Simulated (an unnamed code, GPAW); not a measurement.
# 1T-HfS2 bilayer, AB in an electric field

How does 1T-HfS2 bilayer, AB screen a perpendicular field?

Calculated with GPAW 26.7.0 and the unnamed code; unnamed-code plane waves; layer without images along its normal, relaxation of atoms and in-plane cell, with D3(BJ) dispersion, in the first sound run; inputs show where later runs differ.

Most raw output is cut from this account.

### 1. The starting structure

The cell holds 6 atoms: 4 S and 2 Hf. Cell: a = 3.640 Å, b = 3.640 Å, c = 23.424 Å, α = 90.0°, β = 90.0°, γ = 120.0°. Regions: layer 1: 1T-HfS2, 3 atoms (2 S and 1 Hf); layer 2: 1T-HfS2, 3 atoms (2 S and 1 Hf). Vacuum lies along c.

### 2. Relaxing the atoms

The atoms are relaxed first, since the surface dipole, and with it the work function, follows the positions of the outer layers.

The input, input.yaml:

```yaml
crystal:
  lattice:
    - [3.64, 0.0, 0.0]
    - [-1.82, 3.1523324698, 0.0]
    - [0.0, 0.0, 23.424318383]
  atoms:
    - { symbol: S, position: [0.6666666667, 0.3333333333, 0.298834736] }
    - { symbol: Hf, position: [0.0, 0.0, 0.3673993606] }
    - { symbol: S, position: [0.3333333333, 0.6666666667, 0.4359639851] }
    - { symbol: S, position: [0.0, 0.0, 0.5640360149] }
    - { symbol: Hf, position: [0.3333333333, 0.6666666667, 0.6326006394] }
    - { symbol: S, position: [0.6666666667, 0.3333333333, 0.701165264] }
  periodic: [true, true, false]
kpoints:
  mp_grid: { grid: [9, 9, 1] }
hamiltonian:
  xc: pbe
  dispersion: d3bj
scf:
  occupations: { method: fermi_dirac, width: 0.05 }
relax:
  f_tol: 0.01
  max_steps: 90
  cell: {}
```

Started as:

```
> dft run input.yaml --threads 2 --pin off --max-ram 4096MiB --backend cpu --events-out ev --progress --plain --runs-dir out
```

It took 87 s on 2 threads of Intel Xeon 6975P-C (Granite Rapids), shared host; peak memory 0.94 GiB.

Relaxation path:

| step | energy less that of the first step (eV) | largest force component (eV/Å) | volume (Å³) |
| --- | --- | --- | --- |
| 1 | 0.0000 | 1.7684 | 489.37 |
| 2 | -0.5412 | 0.5754 | 482.98 |
| 3 | -0.5925 | 0.1149 | 483.27 |
| 4 | -0.5898 | 0.0998 | 481.90 |
| 5 | -0.5991 | 0.0193 | 482.78 |
| 6 | -0.6002 | 0.0172 | 482.57 |
| 7 | -0.6004 | 0.0014 | 482.66 |
| 8* | -0.6001 | 0.0014 | 482.66 |

Relaxation steps marked * repeat the geometry before them on a plane-wave basis chosen anew for their cell, so energy and pressure can jump there. Relaxation step 4 was tried and not accepted.

Forces are held to the 12 operations that the run works with; a distortion that breaks them can't arise in this run.

| cell as run | before | after | change |
| --- | --- | --- | --- |
| a (Å) | 3.640 | 3.615 | -0.7 % |
| b (Å) | 3.640 | 3.615 | -0.7 % |

The atoms that moved most (Å, along periodic axes as changes of fractional coordinates times the final cell, across vacuum about the mean position):

| atom | dx | dy | dz | length |
| --- | --- | --- | --- | --- |
| S1 | 0.000 | 0.000 | 0.295 | 0.295 |
| S6 | 0.000 | 0.000 | -0.295 | 0.295 |
| Hf5 | 0.000 | 0.000 | -0.145 | 0.145 |
| Hf2 | 0.000 | 0.000 | 0.145 | 0.145 |
| S4 | 0.000 | 0.000 | 0.008 | 0.008 |
| S3 | 0.000 | 0.000 | -0.008 | 0.008 |

The relaxed structure:

```xyz
6
Lattice="3.6150 0.0000 0.0000 -1.8075 3.1306 0.0000 0.0000 0.0000 42.6486" Properties=species:S:1:pos:R:3
S     1.8075    1.0435    7.2952
Hf    0.0000    0.0000    8.7513
S     0.0000    2.0871   10.2040
S     0.0000    0.0000   13.2203
Hf    0.0000    2.0871   14.6730
S     1.8075    1.0435   16.1291
```

Numbers from this step:

```
free energy         : -35062.0053 eV
gap by band count   : 1.068 eV
symmetry operations : 12
```

The relaxation lowered the energy of the cell by 0.600 eV.

### 3. Plane waves, PBE

The work function is the vacuum plateau of the electrostatic potential less the Fermi level; a dipole layer lets the two faces have plateaus of their own.

This step: GPAW, PAW setups; slab in vacuum (GPAW 26.7.0).

The cell differs from the one that the last finished run ended in (c 42.649 → 22.834 Å).

The input, run.py:

```python
import json
import numpy as np
from ase import Atoms
from gpaw import GPAW, PW

slab = Atoms(
    ['S', 'Hf', 'S', 'S', 'Hf', 'S'],
    positions=[
        [1.80748, 1.04355, 7.00000],
        [-0.00000, 0.00000, 8.45610],
        [0.00000, 2.08710, 9.90875],
        [-0.00000, -0.00000, 12.92510],
        [0.00000, 2.08710, 14.37775],
        [1.80748, 1.04355, 15.83385]],
    cell=[[3.61496, -0.0, 0.0], [-1.80748, 3.13065, 0.0], [0.0, 0.0, 22.8339]],
    pbc=[True, True, False])

slab.calc = GPAW(mode=PW(400), xc='PBE', kpts={'size': (9, 9, 1), 'gamma': True},
                 occupations={'name': 'fermi-dirac', 'width': 0.05}, nbands='140%',
                 convergence={'density': 1e-05}, maxiter=200,
                 poissonsolver={'dipolelayer': 'xy'},
                 symmetry={'tolerance': 1e-3}, txt='slab.txt')
result = {}
energy = slab.get_potential_energy()
fermi = slab.calc.get_fermi_level()
v = slab.calc.get_electrostatic_potential().mean((0, 1)) - fermi
n = slab.calc.get_pseudo_density().mean((0, 1))
L = slab.cell[2, 2]
z = np.arange(len(v)) * L / len(v)
low, high = slab.positions[:, 2].min(), slab.positions[:, 2].max()
below, above = np.interp([low - 4.8, high + 4.8], z, v)
slopes = [np.interp(x, z, np.gradient(v, z)) for x in (low - 4.8, high + 4.8)]
eps = np.array([[slab.calc.get_eigenvalues(k, s) for k in range(len(slab.calc.get_ibz_k_points()))]
                for s in range(slab.calc.get_number_of_spins())]) - fermi
top, bottom = eps[eps < 0].max(), eps[eps > 0].min()
dipole = slab.get_dipole_moment()[2]
print(f'energy {energy:.4f} eV, Fermi level {fermi:.4f} eV, dipole {dipole:.5f} e A')
print(f'potential 4.8 A off the faces, from the Fermi level: lower {below:.4f} eV, upper {above:.4f} eV')
print(f'slope of the potential there: lower {slopes[0]:.5f}, upper {slopes[1]:.5f} eV/A')
print(f'nearest levels on the mesh: {top:.4f} and {bottom:.4f} eV')
print('magnetic moment', round(slab.get_magnetic_moment(), 3))
result.update(energy=energy, fermi=fermi, dipole=dipole, below=below, above=above, slopes=slopes, edges=[top, bottom],
              z=z.tolist(), v=v.tolist(), n=n.tolist(), positions=slab.positions.tolist(),
              forces=slab.get_forces(apply_constraint=False).tolist(), moments=slab.get_magnetic_moments().tolist())
json.dump(result, open('result.json', 'w'))
```

Started as:

```
> OMP_NUM_THREADS=1 OPENBLAS_NUM_THREADS=2 python run.py
```

Numbers from this step:

```
dipole along the normal                    : -1.80e-4 e·Å
levels nearest the Fermi level on the mesh : -0.5192, 0.5642 eV from the Fermi level
upper work function                        : 5.814 eV
lower work function                        : 5.814 eV
upper ionisation energy                    : 6.333 eV
```

Table of electrostatic potential energy of an electron (without an applied field's), less the Fermi level, planar mean by z:

| z (Å) | electrostatic potential energy of an electron (without an applied field's), less the Fermi level, planar mean (eV) |
| --- | --- |
| 0.0 | 5.81 |
| 0.5 | 5.81 |
| 1.0 | 5.81 |
| 1.5 | 5.81 |
| 2.0 | 5.81 |
| 2.5 | 5.81 |
| 3.0 | 5.81 |
| 3.5 | 5.81 |
| 4.0 | 5.81 |
| 4.5 | 5.80 |
| 5.0 | 5.74 |
| 5.5 | 5.47 |
| 6.0 | 4.09 |
| 6.5 | -2.08 |
| 7.0 | -13.8 |
| 7.5 | -6.81 |
| 8.0 | -10.7 |
| 8.5 | -17.5 |
| 9.0 | -9.06 |
| 9.5 | -7.98 |
| 10.0 | -12.8 |
| 10.5 | -0.317 |
| 11.0 | 4.41 |
| 11.5 | 5.08 |
| 12.0 | 3.53 |
| 12.5 | -3.89 |
| 13.0 | -13.8 |
| 13.5 | -6.49 |
| 14.0 | -12.4 |
| 14.5 | -16.9 |
| 15.0 | -7.79 |
| 15.5 | -9.22 |
| 16.0 | -11.1 |
| 16.5 | 0.974 |
| 17.0 | 4.80 |
| 17.5 | 5.61 |
| 18.0 | 5.77 |
| 18.5 | 5.81 |
| 19.0 | 5.81 |
| 19.5 | 5.81 |
| 20.0 | 5.81 |
| 20.5 | 5.81 |
| 21.0 | 5.81 |
| 21.5 | 5.81 |
| 22.0 | 5.81 |
| 22.5 | 5.81 |

Pseudo valence density, planar mean against z:

| z (Å) | pseudo valence density, planar mean (e/Å³) |
| --- | --- |
| 3 | 7.7e-6 |
| 4 | 1.7e-4 |
| 5 | 0.00412 |
| 6 | 0.0964 |
| 7 | 0.334 |
| 8 | 0.563 |
| 9 | 0.508 |
| 10 | 0.332 |
| 11 | 0.0764 |
| 12 | 0.121 |
| 13 | 0.356 |
| 14 | 0.634 |
| 15 | 0.456 |
| 16 | 0.337 |
| 17 | 0.0591 |
| 18 | 0.00235 |
| 19 | 1.0e-4 |
| 20 | 4.7e-6 |

Force by atom:

| atom | x (eV/Å) | y (eV/Å) | z (eV/Å) | size |
| --- | --- | --- | --- | --- |
| S1 | 0.000 | 0.000 | -0.115 | 0.115 |
| Hf2 | 0.000 | 0.000 | -0.071 | 0.071 |
| S3 | 0.000 | 0.000 | 0.004 | 0.004 |
| S4 | 0.000 | 0.000 | -0.004 | 0.004 |
| Hf5 | 0.000 | 0.000 | 0.071 | 0.071 |
| S6 | 0.000 | 0.000 | 0.115 | 0.115 |

The layer is gapped, so the Fermi level lies somewhere inside the gap, set by smearing and numerics, and these work functions are no property of the material; the band edges below the vacuum level are. The potential is flat to 2.0e-5 eV/Å where it is read, so the vacuum is wide enough. The geometry is the other program's minimum (found with a dispersion term); here the largest force on a free atom is 0.11 eV/Å.

### 4. In a field

A uniform field along the normal polarises the slab; the atoms stay fixed, so this is the electronic response alone.

run.py: that of step 3 with these lines changed.

```diff
@@ -4,2 +4,3 @@
 from gpaw import GPAW, PW
+from gpaw.external import ConstantElectricField
 
@@ -21,2 +22,3 @@
                  poissonsolver={'dipolelayer': 'xy'},
+                 external=ConstantElectricField(-0.2, [0, 0, 1]),
                  symmetry={'tolerance': 1e-3}, txt='slab.txt')
```

Numbers from this step:

- dipole along the normal: -0.1186 e·Å
- levels nearest the Fermi level on the mesh: -0.4486, 0.5041 eV from the Fermi level
- potential below the slab, the applied field's own ramp left out: 4.852 eV from the Fermi level
- potential above the slab, the applied field's own ramp left out: 6.748 eV from the Fermi level

The electrostatic potential energy of an electron (without an applied field's), less the Fermi level, planar mean oscillates, so the rows of the table below give means over windows of 1 Å about each position, cut where the curve ends. Its maxima inside the range that stand out by 2 % of the span (Å: eV): 7.6: -6.91, 9.3: -6.67, 11.4: 5.10, 13.5: -6.03, 15.2: -5.64, 20.8: 6.75. Its minima: 7.0: -14.6, 8.5: -18.2, 9.8: -14.0, 12.9: -13.6, 14.4: -17.2, 15.9: -13.1.

Table of electrostatic potential energy of an electron (without an applied field's), less the Fermi level, planar mean by z; means over each step:

| z (Å) | electrostatic potential energy of an electron (without an applied field's), less the Fermi level, planar mean (eV) |
| --- | --- |
| 0 | 5.21 |
| 1 | 4.85 |
| 2 | 4.85 |
| 3 | 4.85 |
| 4 | 4.85 |
| 5 | 4.75 |
| 6 | 2.39 |
| 7 | -10.4 |
| 8 | -11.9 |
| 9 | -10.9 |
| 10 | -9.29 |
| 11 | 3.69 |
| 12 | 2.61 |
| 13 | -9.73 |
| 14 | -11.8 |
| 15 | -9.23 |
| 16 | -7.61 |
| 17 | 5.21 |
| 18 | 6.68 |
| 19 | 6.75 |
| 20 | 6.75 |
| 21 | 6.75 |
| 22 | 6.74 |

Force by atom:

| atom | x (eV/Å) | y (eV/Å) | z (eV/Å) | size |
| --- | --- | --- | --- | --- |
| S1 | 0.000 | 0.000 | -0.075 | 0.075 |
| Hf2 | 0.000 | 0.000 | -0.151 | 0.151 |
| S3 | 0.000 | 0.000 | 0.044 | 0.044 |
| S4 | 0.000 | 0.000 | 0.034 | 0.034 |
| Hf5 | 0.000 | 0.000 | -0.009 | 0.009 |
| S6 | 0.000 | 0.000 | 0.157 | 0.157 |

The dipole is now -0.119 e Å, against -1.8e-4 in the run without a field.

### 5. In a field

run.py: that of step 4 with these lines changed.

```diff
@@ -22,3 +22,3 @@
                  poissonsolver={'dipolelayer': 'xy'},
-                 external=ConstantElectricField(-0.2, [0, 0, 1]),
+                 external=ConstantElectricField(-0.1, [0, 0, 1]),
                  symmetry={'tolerance': 1e-3}, txt='slab.txt')
```

This step gave:

* dipole along the normal: -0.05927 e·Å
* levels nearest the Fermi level on the mesh: -0.4929, 0.5455 eV from the Fermi level
* potential below the slab, the applied field's own ramp left out: 5.334 eV from the Fermi level
* potential above the slab, the applied field's own ramp left out: 6.282 eV from the Fermi level

The electrostatic potential energy of an electron (without an applied field's), less the Fermi level, planar mean oscillates, so the rows of the table below give means over windows of 1 Å about each position, cut where the curve ends. Its maxima inside the range that stand out by 2 % of the span (Å: eV): 7.6: -6.58, 9.3: -6.50, 11.4: 5.11, 13.5: -6.18, 15.2: -5.95. Its minima: 7.0: -14.2, 8.5: -17.9, 9.9: -13.9, 12.9: -13.7, 14.4: -17.4, 15.9: -13.4.

Table of electrostatic potential energy of an electron (without an applied field's), less the Fermi level, planar mean by z; means over each step:

| z (Å) | electrostatic potential energy of an electron (without an applied field's), less the Fermi level, planar mean (eV) |
| --- | --- |
| 0 | 5.51 |
| 1 | 5.33 |
| 2 | 5.33 |
| 3 | 5.33 |
| 4 | 5.33 |
| 5 | 5.23 |
| 6 | 2.84 |
| 7 | -9.98 |
| 8 | -11.6 |
| 9 | -10.7 |
| 10 | -9.19 |
| 11 | 3.72 |
| 12 | 2.59 |
| 13 | -9.83 |
| 14 | -12.0 |
| 15 | -9.52 |
| 16 | -7.99 |
| 17 | 4.76 |
| 18 | 6.22 |
| 19 | 6.28 |
| 20 | 6.28 |
| 21 | 6.28 |
| 22 | 6.28 |

Force by atom:

| atom | x (eV/Å) | y (eV/Å) | z (eV/Å) | size |
| --- | --- | --- | --- | --- |
| S1 | 0.000 | 0.000 | -0.095 | 0.095 |
| Hf2 | 0.000 | 0.000 | -0.111 | 0.111 |
| S3 | 0.000 | 0.000 | 0.024 | 0.024 |
| S4 | 0.000 | 0.000 | 0.016 | 0.016 |
| Hf5 | 0.000 | 0.000 | 0.031 | 0.031 |
| S6 | 0.000 | 0.000 | 0.136 | 0.136 |

The dipole is now -0.0593 e Å, against -1.8e-4 in the run without a field.

### 6. In a field

run.py: that of step 5 with these lines changed.

```diff
@@ -22,3 +22,3 @@
                  poissonsolver={'dipolelayer': 'xy'},
-                 external=ConstantElectricField(-0.1, [0, 0, 1]),
+                 external=ConstantElectricField(-0.05, [0, 0, 1]),
                  symmetry={'tolerance': 1e-3}, txt='slab.txt')
```

The electrostatic potential energy of an electron (without an applied field's), less the Fermi level, planar mean oscillates, so the rows of the table below give means over windows of 1 Å about each position, cut where the curve ends. Its maxima inside the range that stand out by 2 % of the span (Å: eV): 7.6: -6.42, 9.3: -6.42, 11.4: 5.11, 13.5: -6.26, 15.2: -6.10. Its minima: 7.0: -14.0, 8.5: -17.8, 9.9: -13.9, 12.9: -13.8, 14.4: -17.5, 15.9: -13.6.

The electrostatic potential energy of an electron (without an applied field's), less the Fermi level, planar mean by z; means over each step:

z (Å), electrostatic potential energy of an electron (without an applied field's), less the Fermi level, planar mean (eV) and a bar from the least value:
```
        0        5.7 #############################
        1        5.6 #############################
        2        5.6 #############################
        3        5.6 #############################
        4        5.6 #############################
        5        5.5 #############################
        6        3.1 #########################
        7       -9.8 ####
        8      -11.5 #
        9      -10.6 ##
       10       -9.1 #####
       11        3.7 ##########################
       12        2.6 ########################
       13       -9.9 ####
       14      -12.1 
       15       -9.7 ####
       16       -8.2 ######
       17        4.5 ############################
       18        6.0 ##############################
       19        6.0 ##############################
       20        6.0 ##############################
       21        6.0 ##############################
       22        6.0 ##############################
```

### 7. In a field

run.py: that of step 6 with these lines changed.

```diff
@@ -22,3 +22,3 @@
                  poissonsolver={'dipolelayer': 'xy'},
-                 external=ConstantElectricField(-0.05, [0, 0, 1]),
+                 external=ConstantElectricField(0.05, [0, 0, 1]),
                  symmetry={'tolerance': 1e-3}, txt='slab.txt')
```

### 8. Field on

run.py: that of step 7 with these lines changed.

```diff
@@ -22,3 +22,3 @@
                  poissonsolver={'dipolelayer': 'xy'},
-                 external=ConstantElectricField(0.05, [0, 0, 1]),
+                 external=ConstantElectricField(0.1, [0, 0, 1]),
                  symmetry={'tolerance': 1e-3}, txt='slab.txt')
```

The electrostatic potential energy of an electron (without an applied field's), less the Fermi level, planar mean oscillates, so the rows of the table below give means over windows of 1 Å about each position, cut where the curve ends. Its maxima inside the range that stand out by 2 % of the span (Å: eV): 7.6: -5.95, 9.3: -6.18, 11.4: 5.11, 13.5: -6.50, 15.2: -6.58. Its minima: 7.0: -13.4, 8.5: -17.4, 9.9: -13.7, 12.9: -13.9, 14.4: -17.9, 15.9: -14.2.

Electrostatic potential energy of an electron (without an applied field's), less the Fermi level, planar mean against z; means over each step:

| z (Å) | electrostatic potential energy of an electron (without an applied field's), less the Fermi level, planar mean (eV) |
| --- | --- |
| 0 | 6.11 |
| 1 | 6.28 |
| 2 | 6.28 |
| 3 | 6.28 |
| 4 | 6.28 |
| 5 | 6.17 |
| 6 | 3.74 |
| 7 | -9.24 |
| 8 | -11.1 |
| 9 | -10.3 |
| 10 | -9.00 |
| 11 | 3.76 |
| 12 | 2.53 |
| 13 | -10.0 |
| 14 | -12.4 |
| 15 | -10.1 |
| 16 | -8.77 |
| 17 | 3.86 |
| 18 | 5.27 |
| 19 | 5.33 |
| 20 | 5.33 |
| 21 | 5.33 |
| 22 | 5.34 |

The dipole is now 0.0593 e Å, against -1.8e-4 in the run without a field.

### 9. Field on

run.py: that of step 8 with these lines changed.

```diff
@@ -22,3 +22,3 @@
                  poissonsolver={'dipolelayer': 'xy'},
-                 external=ConstantElectricField(0.1, [0, 0, 1]),
+                 external=ConstantElectricField(0.2, [0, 0, 1]),
                  symmetry={'tolerance': 1e-3}, txt='slab.txt')
```

The dipole is now 0.119 e Å, against -1.8e-4 in the run without a field.

[end of part 1 of 2]

[Logs are printed without paths, hosts, clocks, repeated set-up lines and the standing remarks that a program may print on its own settings, such as how far it seeks lower states.]

[Hosts, paths, dates, database ids (printed as entryN), source tags and the programs' standing remarks are cut or masked in the printed files.]
